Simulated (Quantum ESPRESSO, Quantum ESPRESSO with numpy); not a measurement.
# Calculated records

## Band extrema and thermoelectric coefficients of KCuBr2 (invented, CuAu-ordered zincblende type)

The structure is tetragonal, space group P-4m2 (No. 115). The conventional cell has a = 4.331 Å, b = 4.331 Å, c = 6.758 Å, α = 90.00°, β = 90.00°, γ = 90.00°. K has 4 Br at 3.09 Å nearest. Cu has 4 Br at 2.46 Å nearest. Nearest to Br lie 2 Cu at 2.46 Å and 2 K at 3.09 Å. Farther neighbours and most contacts between anions are not listed.

```yaml
method: DFT PBEsol, scalar-relativistic, plane waves, GBRV ultrasoft pseudopotentials
program: Quantum ESPRESSO 7.5 and Quantum ESPRESSO with numpy post-processing
settings_of_one_run: cutoff 45 Ry, 6×6×4 k-mesh, fixed occupations, SCF threshold 1.00e-11 Ry
cost: 8 runs, 25 min in all on 4 MPI ranks of Arm Neoverse V2, shared host (the runs of this entry)
notes: The structure was built from a prototype and need not be the compound’s stable phase. Semilocal functionals usually give gaps that are too small, and light masses that are too light along with them. Spin–orbit coupling is left out, which can shift and split bands of the heavier elements. The structure was built on a prototype and is not known to exist; its stability against other structures was not tested.
gap: 1.214 eV, indirect
valence_band_maximum: Γ–M at 0.16
conduction_band_minimum: Γ
electron_masses_m: 0.305, 0.305, 0.344
hole_masses_m: 1.69, 1.78, 4.2
hole_valleys: 4
seebeck_coefficient_at_300_k_n_type_1e19_cm_minus3_x_y_z: -165, -165, -165 µV/K
seebeck_coefficient_at_300_k_p_type_1e19_cm_minus3_x_y_z: 564, 564, 476 µV/K
```

KCuBr2 (invented, CuAu-ordered zincblende type) has an indirect gap of 1.21 eV at this level, from Γ–M at 0.16 to Γ, with conductivity masses of 0.32 mₑ (from the curvature) for electrons and 2.2 mₑ for holes. The conduction valley is nearly isotropic.

[Launcher and loader lines and one remark on files are left out of these logs.]

[Logs are printed without paths, hosts, clocks, repeated set-up lines and the standing remarks that a program may print on its own settings, such as how far it seeks lower states.]

[Hosts, paths, dates, database ids (printed as entryN), source tags and the programs' standing remarks are cut or masked in the printed files.]
